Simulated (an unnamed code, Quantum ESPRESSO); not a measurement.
# Complex bands of RbCl, rock salt type, lattice constant set to 6.481 Å, part 2 of 4

Aim: how fast states decay in the gap of RbCl, rock salt type, lattice constant set to 6.481 Å.

Quantum ESPRESSO 7.5; plane-wave DFT, PBEsol, GBRV ultrasoft pseudopotentials; cross-check by the unnamed code with PAW datasets.

So far. Step 2 (Self-consistent run): The run needed 9 iterations to bring the estimated error under 1e-09 Ry.

The structure was built from a prototype and need not be the compound's stable phase.

## (3) Complex band structure

Level of this step: complex band structure by pwcond; plane-wave DFT, PBEsol, GBRV ultrasoft pseudopotentials (Quantum ESPRESSO).

ikind = 0 solves one period of the crystal for all kz, real and complex, at each energy and k across. ewind and epsproj trim the two-dimensional plane-wave basis; nz1 sets the subslabs.

cbs.in reads:

```
&inputcond
  outdir = './out'
  prefixl = 'scf'
  band_file = 'cbs'
  ikind = 0
  ewind = 4.0
  epsproj = 1e-05
  nz1 = 7
  energy0 = 6.9
  denergy = -0.23
/
4
  0.00000000 0.00000000 1.00000000
  0.50000000 0.00000000 1.00000000
  0.50000000 0.50000000 1.00000000
  0.25000000 0.00000000 1.00000000
40
```

Launch:

```
> OMP_NUM_THREADS=1 mpirun -n 2 pwcond.x -in cbs.in > cbs.out
```

The log of the run:

```text
[banner, memory and clock lines left out]
Program PWCOND v.7.5 starts

          URL

     ./out/scf.save/

     IMPORTANT: XC functional enforced from input :
     Exchange-correlation= PBESOL
                           (   1   4  10   8   0   0   0)
     Any further DFT definition will be discarded
     Please, verify this is what you really want

     negative rho (up, down):  1.650E-01 0.000E+00
     Reading collected, re-writing distributed wavefunctions

===== INPUT FILE containing the left lead =====

     GEOMETRY:

     lattice parameter (alat)  =       8.6602  a.u.
     the volume                =     918.5286 (a.u.)^3
     the cross section         =      74.9984 (a.u.)^2
     l of the unit cell        =       1.4142 (alat)
     number of atoms/cell      =            4
     number of atomic types    =            2

     crystal axes: (cart. coord. in units of alat)
               a(1) = (  1.0000  0.0000  0.0000 )
               a(2) = (  0.0000  1.0000  0.0000 )
               a(3) = (  0.0000  0.0000  1.4142 )

   Cartesian axes

     site n.     atom                  positions (alat units)
          1        Rb     tau(  1)=(  0.0000  0.0000  1.4142  )
          2        Cl     tau(  2)=(  0.5000  0.5000  1.4142  )
          3        Rb     tau(  3)=(  0.5000  0.5000  0.7071  )
          4        Cl     tau(  4)=(  0.0000  0.0000  0.7071  )

     nr1s                      =           36
     nr2s                      =           36
     nr3s                      =           50
     nr1sx                     =           36
     nr2sx                     =           36
     nr3sx                     =           50
     nr1                       =           40
     nr2                       =           40
     nr3                       =           60
     nr1x                      =           40
     nr2x                      =           40
     nr3x                      =           60

 _______________________________
  Radii of nonlocal spheres:

     type       ibeta     ang. mom.          radius (alat units)
       Rb         1         0                    0.2559
       Rb         2         0                    0.2559
       Rb         3         1                    0.2559
       Rb         4         1                    0.2559
       Rb         5         2                    0.2559
       Rb         6         2                    0.2559
       Cl         1         0                    0.1508
       Cl         2         0                    0.1508
       Cl         3         1                    0.1508
       Cl         4         1                    0.1508
       Cl         5         2                    0.1508
       Cl         6         2                    0.1508
----- General information -----

----- Complex band structure calculation -----

     nrx                       =           36
     nry                       =           36
     nz1                       =            7

     energy0               =         6.9E+00
     denergy               =        -2.3E-01
     nenergy               =         40
     ecut2d                =         4.0E+01
     ewind                 =         4.0E+00
     epsproj               =         1.0E-05

     number of k_|| points=    4
                       cryst. coord.
        k(    1) = (   0.0000000   0.0000000), wk =   0.2500000
        k(    2) = (   0.5000000   0.0000000), wk =   0.2500000
        k(    3) = (   0.5000000   0.5000000), wk =   0.2500000
        k(    4) = (   0.2500000   0.0000000), wk =   0.2500000
----- Information about left lead -----

     nocros                   =           36
     noins                    =           36
     norb                     =          108
     norbf                    =          108
     nrz                      =           50

      iorb      type   ibeta   ang. mom.   m       position (alat)
        1        1       1        0        1   taunew(   1)=(  0.0000  0.0000  0.0000)
        2        1       2        0        1   taunew(   2)=(  0.0000  0.0000  0.0000)
        3        1       3        1        1   taunew(   3)=(  0.0000  0.0000  0.0000)
        4        1       3        1        2   taunew(   4)=(  0.0000  0.0000  0.0000)
        5        1       3        1        3   taunew(   5)=(  0.0000  0.0000  0.0000)
        6        1       4        1        1   taunew(   6)=(  0.0000  0.0000  0.0000)
        7        1       4        1        2   taunew(   7)=(  0.0000  0.0000  0.0000)
        8        1       4        1        3   taunew(   8)=(  0.0000  0.0000  0.0000)
        9        1       5        2        1   taunew(   9)=(  0.0000  0.0000  0.0000)
       10        1       5        2        2   taunew(  10)=(  0.0000  0.0000  0.0000)
       11        1       5        2        3   taunew(  11)=(  0.0000  0.0000  0.0000)
       12        1       5        2        4   taunew(  12)=(  0.0000  0.0000  0.0000)
       13        1       5        2        5   taunew(  13)=(  0.0000  0.0000  0.0000)
       14        1       6        2        1   taunew(  14)=(  0.0000  0.0000  0.0000)
       15        1       6        2        2   taunew(  15)=(  0.0000  0.0000  0.0000)
       16        1       6        2        3   taunew(  16)=(  0.0000  0.0000  0.0000)
       17        1       6        2        4   taunew(  17)=(  0.0000  0.0000  0.0000)
       18        1       6        2        5   taunew(  18)=(  0.0000  0.0000  0.0000)
       19        2       1        0        1   taunew(  19)=(  0.5000  0.5000  0.0000)
       20        2       2        0        1   taunew(  20)=(  0.5000  0.5000  0.0000)
       21        2       3        1        1   taunew(  21)=(  0.5000  0.5000  0.0000)
       22        2       3        1        2   taunew(  22)=(  0.5000  0.5000  0.0000)
       23        2       3        1        3   taunew(  23)=(  0.5000  0.5000  0.0000)
       24        2       4        1        1   taunew(  24)=(  0.5000  0.5000  0.0000)
       25        2       4        1        2   taunew(  25)=(  0.5000  0.5000  0.0000)
       26        2       4        1        3   taunew(  26)=(  0.5000  0.5000  0.0000)
       27        2       5        2        1   taunew(  27)=(  0.5000  0.5000  0.0000)
       28        2       5        2        2   taunew(  28)=(  0.5000  0.5000  0.0000)
       29        2       5        2        3   taunew(  29)=(  0.5000  0.5000  0.0000)
       30        2       5        2        4   taunew(  30)=(  0.5000  0.5000  0.0000)
       31        2       5        2        5   taunew(  31)=(  0.5000  0.5000  0.0000)
       32        2       6        2        1   taunew(  32)=(  0.5000  0.5000  0.0000)
       33        2       6        2        2   taunew(  33)=(  0.5000  0.5000  0.0000)
       34        2       6        2        3   taunew(  34)=(  0.5000  0.5000  0.0000)
       35        2       6        2        4   taunew(  35)=(  0.5000  0.5000  0.0000)
       36        2       6        2        5   taunew(  36)=(  0.5000  0.5000  0.0000)
       37        1       1        0        1   taunew(  37)=(  0.5000  0.5000  0.7071)
       38        1       2        0        1   taunew(  38)=(  0.5000  0.5000  0.7071)
       39        1       3        1        1   taunew(  39)=(  0.5000  0.5000  0.7071)
       40        1       3        1        2   taunew(  40)=(  0.5000  0.5000  0.7071)
       41        1       3        1        3   taunew(  41)=(  0.5000  0.5000  0.7071)
       42        1       4        1        1   taunew(  42)=(  0.5000  0.5000  0.7071)
       43        1       4        1        2   taunew(  43)=(  0.5000  0.5000  0.7071)
       44        1       4        1        3   taunew(  44)=(  0.5000  0.5000  0.7071)
       45        1       5        2        1   taunew(  45)=(  0.5000  0.5000  0.7071)
       46        1       5        2        2   taunew(  46)=(  0.5000  0.5000  0.7071)
       47        1       5        2        3   taunew(  47)=(  0.5000  0.5000  0.7071)
       48        1       5        2        4   taunew(  48)=(  0.5000  0.5000  0.7071)
       49        1       5        2        5   taunew(  49)=(  0.5000  0.5000  0.7071)
       50        1       6        2        1   taunew(  50)=(  0.5000  0.5000  0.7071)
       51        1       6        2        2   taunew(  51)=(  0.5000  0.5000  0.7071)
       52        1       6        2        3   taunew(  52)=(  0.5000  0.5000  0.7071)
       53        1       6        2        4   taunew(  53)=(  0.5000  0.5000  0.7071)
       54        1       6        2        5   taunew(  54)=(  0.5000  0.5000  0.7071)
       55        2       1        0        1   taunew(  55)=(  0.0000  0.0000  0.7071)
       56        2       2        0        1   taunew(  56)=(  0.0000  0.0000  0.7071)
       57        2       3        1        1   taunew(  57)=(  0.0000  0.0000  0.7071)
       58        2       3        1        2   taunew(  58)=(  0.0000  0.0000  0.7071)
       59        2       3        1        3   taunew(  59)=(  0.0000  0.0000  0.7071)
       60        2       4        1        1   taunew(  60)=(  0.0000  0.0000  0.7071)
       61        2       4        1        2   taunew(  61)=(  0.0000  0.0000  0.7071)
       62        2       4        1        3   taunew(  62)=(  0.0000  0.0000  0.7071)
       63        2       5        2        1   taunew(  63)=(  0.0000  0.0000  0.7071)
       64        2       5        2        2   taunew(  64)=(  0.0000  0.0000  0.7071)
       65        2       5        2        3   taunew(  65)=(  0.0000  0.0000  0.7071)
       66        2       5        2        4   taunew(  66)=(  0.0000  0.0000  0.7071)
       67        2       5        2        5   taunew(  67)=(  0.0000  0.0000  0.7071)
       68        2       6        2        1   taunew(  68)=(  0.0000  0.0000  0.7071)
       69        2       6        2        2   taunew(  69)=(  0.0000  0.0000  0.7071)
       70        2       6        2        3   taunew(  70)=(  0.0000  0.0000  0.7071)
       71        2       6        2        4   taunew(  71)=(  0.0000  0.0000  0.7071)
       72        2       6        2        5   taunew(  72)=(  0.0000  0.0000  0.7071)
       73        1       1        0        1   taunew(  73)=(  0.0000  0.0000  1.4142)
       74        1       2        0        1   taunew(  74)=(  0.0000  0.0000  1.4142)
       75        1       3        1        1   taunew(  75)=(  0.0000  0.0000  1.4142)
       76        1       3        1        2   taunew(  76)=(  0.0000  0.0000  1.4142)
       77        1       3        1        3   taunew(  77)=(  0.0000  0.0000  1.4142)
       78        1       4        1        1   taunew(  78)=(  0.0000  0.0000  1.4142)
       79        1       4        1        2   taunew(  79)=(  0.0000  0.0000  1.4142)
       80        1       4        1        3   taunew(  80)=(  0.0000  0.0000  1.4142)
       81        1       5        2        1   taunew(  81)=(  0.0000  0.0000  1.4142)
       82        1       5        2        2   taunew(  82)=(  0.0000  0.0000  1.4142)
       83        1       5        2        3   taunew(  83)=(  0.0000  0.0000  1.4142)
       84        1       5        2        4   taunew(  84)=(  0.0000  0.0000  1.4142)
       85        1       5        2        5   taunew(  85)=(  0.0000  0.0000  1.4142)
       86        1       6        2        1   taunew(  86)=(  0.0000  0.0000  1.4142)
       87        1       6        2        2   taunew(  87)=(  0.0000  0.0000  1.4142)
       88        1       6        2        3   taunew(  88)=(  0.0000  0.0000  1.4142)
       89        1       6        2        4   taunew(  89)=(  0.0000  0.0000  1.4142)
       90        1       6        2        5   taunew(  90)=(  0.0000  0.0000  1.4142)
       91        2       1        0        1   taunew(  91)=(  0.5000  0.5000  1.4142)
       92        2       2        0        1   taunew(  92)=(  0.5000  0.5000  1.4142)
       93        2       3        1        1   taunew(  93)=(  0.5000  0.5000  1.4142)
       94        2       3        1        2   taunew(  94)=(  0.5000  0.5000  1.4142)
       95        2       3        1        3   taunew(  95)=(  0.5000  0.5000  1.4142)
       96        2       4        1        1   taunew(  96)=(  0.5000  0.5000  1.4142)
       97        2       4        1        2   taunew(  97)=(  0.5000  0.5000  1.4142)
       98        2       4        1        3   taunew(  98)=(  0.5000  0.5000  1.4142)
       99        2       5        2        1   taunew(  99)=(  0.5000  0.5000  1.4142)
      100        2       5        2        2   taunew( 100)=(  0.5000  0.5000  1.4142)
      101        2       5        2        3   taunew( 101)=(  0.5000  0.5000  1.4142)
      102        2       5        2        4   taunew( 102)=(  0.5000  0.5000  1.4142)
      103        2       5        2        5   taunew( 103)=(  0.5000  0.5000  1.4142)
      104        2       6        2        1   taunew( 104)=(  0.5000  0.5000  1.4142)
      105        2       6        2        2   taunew( 105)=(  0.5000  0.5000  1.4142)
      106        2       6        2        3   taunew( 106)=(  0.5000  0.5000  1.4142)
      107        2       6        2        4   taunew( 107)=(  0.5000  0.5000  1.4142)
      108        2       6        2        5   taunew( 108)=(  0.5000  0.5000  1.4142)
 ngper, shell number =          241          35
 ngper, n2d =          241         113
---  E-Ef =    6.9000000  k =    0.0000000   0.0000000
---  ie =          1  ik =          1
 Nchannels of the left tip =            2
 Right moving states:
   k1(2pi/a)   k2(2pi/a)   E-Ef (eV)
  -0.3786615  -0.0000000   6.9000000
  -0.4456882  -0.0000000   6.9000000
 Left moving states:
   k1(2pi/a)   k2(2pi/a)   E-Ef (eV)
   0.3786615  -0.0000000   6.9000000
   0.4456882   0.0000000   6.9000000

---  E-Ef =    6.6700000  k =    0.0000000   0.0000000
---  ie =          2  ik =          1
 Nchannels of the left tip =            2
 Right moving states:
   k1(2pi/a)   k2(2pi/a)   E-Ef (eV)
  -0.4333474  -0.0000000   6.6700000
   0.4693444  -0.0000000   6.6700000
 Left moving states:
   k1(2pi/a)   k2(2pi/a)   E-Ef (eV)
   0.4333474  -0.0000000   6.6700000
  -0.4693444   0.0000000   6.6700000
[... further energies and points left out ...]
---  E-Ef =   -1.8400000  k =    0.2500000   0.0000000
---  ie =         39  ik =          4
 Nchannels of the left tip =            0
 Right moving states:
   k1(2pi/a)   k2(2pi/a)   E-Ef (eV)
 Left moving states:
   k1(2pi/a)   k2(2pi/a)   E-Ef (eV)

---  E-Ef =   -2.0700000  k =    0.2500000   0.0000000
---  ie =         40  ik =          4
 Nchannels of the left tip =            0
 Right moving states:
   k1(2pi/a)   k2(2pi/a)   E-Ef (eV)
 Left moving states:
   k1(2pi/a)   k2(2pi/a)   E-Ef (eV)

Note: The following floating-point exceptions are signalling: IEEE_UNDERFLOW_FLAG IEEE_DENORMAL
Note: The following floating-point exceptions are signalling: IEEE_UNDERFLOW_FLAG IEEE_DENORMAL
```

This step gave:

| Item | Value |
| --- | --- |
| peak of the smallest κ at the zone centre | 0.348 Å⁻¹ |
| energy of the peak at the zone centre | 2.3 eV |
| peak of the smallest κ at (1/2, 1/2) | 0.444 Å⁻¹ |
| peak of the smallest κ at (1/4, 0) | 0.391 Å⁻¹ |

K across = (0, 0) in the cell's reciprocal vectors; values within 0.0025 1/Å of each other count once, columns are sorted by size at each energy, a dash where no further value was kept. The Im kz of the slowest decaying states by energy, zero at the highest filled level of the SCF mesh:

| energy (eV) | decay 1 (Å⁻¹) | decay 2 (Å⁻¹) | decay 3 (Å⁻¹) |
| --- | --- | --- | --- |
| -2.07 | 0.451 | 1.02 | 1.51 |
| -1.84 | 0.427 | 0.998 | 1.49 |
| -1.61 | 0.398 | 0.968 | 1.47 |
| -1.38 | 0.362 | 0.934 | 1.44 |
| -1.15 | 0.317 | 0.895 | 1.42 |
| -0.92 | 0.254 | 0.848 | 1.4 |
| -0.69 | 0.143 | 0.79 | 1.38 |
| -0.46 | 0.709 | 1.35 | 1.40 |
| -0.23 | 0.157 | 0.563 | 1.33 |
| 0.00 | 0.025 | 0.051 | 0.267 |
| 0.46 | 0.234 | 0.365 | 0.588 |
| 0.69 | 0.27 | 0.394 | 0.637 |
| 0.92 | 0.295 | 0.417 | 0.667 |
| 1.15 | 0.314 | 0.436 | 0.686 |
| 1.38 | 0.327 | 0.451 | 0.698 |
| 1.61 | 0.337 | 0.463 | 0.705 |
| 1.84 | 0.343 | 0.473 | 0.709 |
| 2.07 | 0.347 | 0.482 | 0.71 |
| 2.30 | 0.348 | 0.488 | 0.709 |
| 2.53 | 0.347 | 0.494 | 0.705 |
| 2.76 | 0.344 | 0.498 | 0.7 |
| 2.99 | 0.338 | 0.501 | 0.693 |
| 3.22 | 0.33 | 0.503 | 0.685 |
| 3.45 | 0.319 | 0.504 | 0.676 |
| 3.68 | 0.305 | 0.504 | 0.665 |
| 3.91 | 0.287 | 0.504 | 0.653 |
| 4.14 | 0.264 | 0.502 | 0.64 |
| 4.37 | 0.233 | 0.5 | 0.625 |
| 4.83 | 0.125 | 0.494 | 0.593 |
| 5.06 | 0.49 | 0.546 | 0.575 |
| 5.29 | 0.48 | 0.485 | 0.555 |
| 5.52 | 0.401 | 0.48 | 0.534 |
| 5.75 | 0.301 | 0.473 | 0.511 |
| 5.98 | 0.139 | 0.467 | 0.486 |
| 6.21 | 0.459 | 0.546 | 0.884 |
| 6.44 | 0.43 | 0.451 | 0.516 |
| 6.67 | 0.397 | 0.442 | 0.486 |
| 6.90 | 0.361 | 0.432 | 0.456 |

K across = (0, 0) in the cell's reciprocal vectors. Table of Re kz of states that move upwards by energy, zero at the highest filled level of the SCF mesh:

| energy (eV) | channel 1 (Å⁻¹) | channel 2 (Å⁻¹) |
| --- | --- | --- |
| -2.07 | - | - |
| -1.61 | - | - |
| -1.15 | - | - |
| -0.69 | - | - |
| -0.46 | -0.342 | -0.222 |
| 0.00 | - | - |
| 0.46 | - | - |
| 0.92 | - | - |
| 1.38 | - | - |
| 1.84 | - | - |
| 2.30 | - | - |
| 2.53 | - | - |
| 2.99 | - | - |
| 3.45 | - | - |
| 3.91 | - | - |
| 4.37 | - | - |
| 4.83 | - | - |
| 5.29 | 0.191 | - |
| 5.52 | 0.262 | - |
| 5.98 | 0.384 | - |
| 6.44 | -0.474 | 0.359 |
| 6.90 | -0.432 | -0.367 |

K across = (1/2, 0) in the cell's reciprocal vectors; values within 0.0025 1/Å of each other count once, columns are sorted by size at each energy, a dash where no further value was kept. The Im kz of the slowest decaying states by energy, zero at the highest filled level of the SCF mesh:

| energy (eV) | decay 1 (Å⁻¹) | decay 2 (Å⁻¹) | decay 3 (Å⁻¹) |
| --- | --- | --- | --- |
| -2.07 | 0.433 | 0.9 | 0.965 |
| -1.84 | 0.403 | 0.866 | 0.934 |
| -1.61 | 0.365 | 0.826 | 0.899 |
| -1.38 | 0.315 | 0.778 | 0.858 |
| -1.15 | 0.234 | 0.718 | 0.808 |
| -0.92 | 0.635 | 0.743 | 1.74 |
| -0.69 | 0.202 | 0.494 | 0.648 |
| -0.46 | 0.217 | 0.428 | 0.466 |
| -0.23 | 0.513 | 0.593 | 1.68 |
| 0.00 | 0.22 | 0.646 | 0.657 |
| 0.46 | 0.335 | 0.723 | 0.746 |
| 0.69 | 0.365 | 0.741 | 0.771 |
| 0.92 | 0.387 | 0.754 | 0.789 |
| 1.15 | 0.405 | 0.762 | 0.801 |
| 1.38 | 0.418 | 0.768 | 0.81 |
| 1.61 | 0.429 | 0.77 | 0.816 |
| 1.84 | 0.438 | 0.771 | 0.819 |
| 2.07 | 0.445 | 0.77 | 0.82 |
| 2.30 | 0.45 | 0.767 | 0.82 |
| 2.53 | 0.453 | 0.763 | 0.818 |
| 2.76 | 0.456 | 0.757 | 0.814 |
| 2.99 | 0.457 | 0.751 | 0.81 |
| 3.22 | 0.457 | 0.743 | 0.804 |
| 3.45 | 0.456 | 0.733 | 0.798 |
| 3.68 | 0.454 | 0.723 | 0.79 |
| 3.91 | 0.451 | 0.712 | 0.782 |
| 4.14 | 0.447 | 0.699 | 0.772 |
| 4.37 | 0.442 | 0.685 | 0.762 |
| 4.83 | 0.429 | 0.654 | 0.739 |
| 5.06 | 0.421 | 0.636 | 0.726 |
| 5.29 | 0.412 | 0.617 | 0.712 |
| 5.52 | 0.401 | 0.596 | 0.697 |
| 5.75 | 0.389 | 0.573 | 0.681 |
| 5.98 | 0.375 | 0.547 | 0.665 |
| 6.21 | 0.359 | 0.518 | 0.647 |
| 6.44 | 0.339 | 0.485 | 0.628 |
| 6.67 | 0.315 | 0.447 | 0.608 |
| 6.90 | 0.282 | 0.401 | 0.586 |

K across = (1/2, 1/2) in the cell's reciprocal vectors; values within 0.0025 1/Å of each other count once, columns are sorted by size at each energy, a dash where no further value was kept. The Im kz of the slowest decaying states by energy, zero at the highest filled level of the SCF mesh:

| energy (eV) | decay 1 (Å⁻¹) | decay 2 (Å⁻¹) | decay 3 (Å⁻¹) |
| --- | --- | --- | --- |
| -2.07 | 0.463 | 0.989 | 1.82 |
| -1.84 | 0.44 | 0.96 | 1.80 |
| -1.61 | 0.413 | 0.927 | 1.78 |
| -1.38 | 0.381 | 0.889 | 1.77 |
| -1.15 | 0.341 | 0.844 | 1.75 |
| -0.92 | 0.287 | 0.789 | 1.73 |
| -0.69 | 0.204 | 0.715 | 1.71 |
| -0.46 | 0.592 | 1.69 | - |
| -0.23 | 0.731 | 1.68 | - |
| 0.00 | 0.146 | 0.288 | 0.835 |
| 0.46 | 0.296 | 0.509 | 0.927 |
| 0.69 | 0.332 | 0.547 | 0.954 |
| 0.92 | 0.359 | 0.569 | 0.974 |
| 1.15 | 0.38 | 0.583 | 0.99 |
| 1.38 | 0.396 | 0.591 | 1.00 |
| 1.61 | 0.409 | 0.594 | 1.01 |
| 1.84 | 0.419 | 0.593 | 1.02 |
| 2.07 | 0.427 | 0.59 | 1.02 |
| 2.30 | 0.434 | 0.584 | 1.03 |
| 2.53 | 0.438 | 0.575 | 1.03 |
| 2.76 | 0.442 | 0.565 | 1.03 |
| 2.99 | 0.443 | 0.553 | 1.03 |
| 3.22 | 0.444 | 0.539 | 1.03 |
| 3.45 | 0.444 | 0.523 | 1.03 |
| 3.68 | 0.442 | 0.505 | 1.03 |
| 3.91 | 0.44 | 0.486 | 1.02 |
| 4.14 | 0.437 | 0.464 | 1.02 |
| 4.37 | 0.432 | 0.439 | 1.01 |
| 4.83 | 0.381 | 0.421 | 1.00 |
| 5.06 | 0.346 | 0.413 | 0.997 |
| 5.29 | 0.306 | 0.405 | 0.99 |
| 5.52 | 0.257 | 0.395 | 0.982 |
| 5.75 | 0.194 | 0.384 | 0.974 |
| 5.98 | 0.089 | 0.372 | 0.965 |
| 6.21 | 0.359 | 0.956 | 0.993 |
| 6.44 | 0.343 | 0.946 | 0.959 |
| 6.67 | 0.326 | 0.923 | 0.936 |
| 6.90 | 0.305 | 0.885 | 0.925 |

(Continued in part 3 of 4.)

[Logs are printed without paths, hosts, clocks, repeated set-up lines and the standing remarks that a program may print on its own settings, such as how far it seeks lower states.]

[Hosts, paths, dates, database ids (printed as entryN), source tags and the programs' standing remarks are cut or masked in the printed files.]

[Maps of the electrostatic potential energy from the unnamed code leave out the sawtooth potential of an applied field or a dipole correction, so their vacuum need not be flat; planar profiles and work functions include it.]
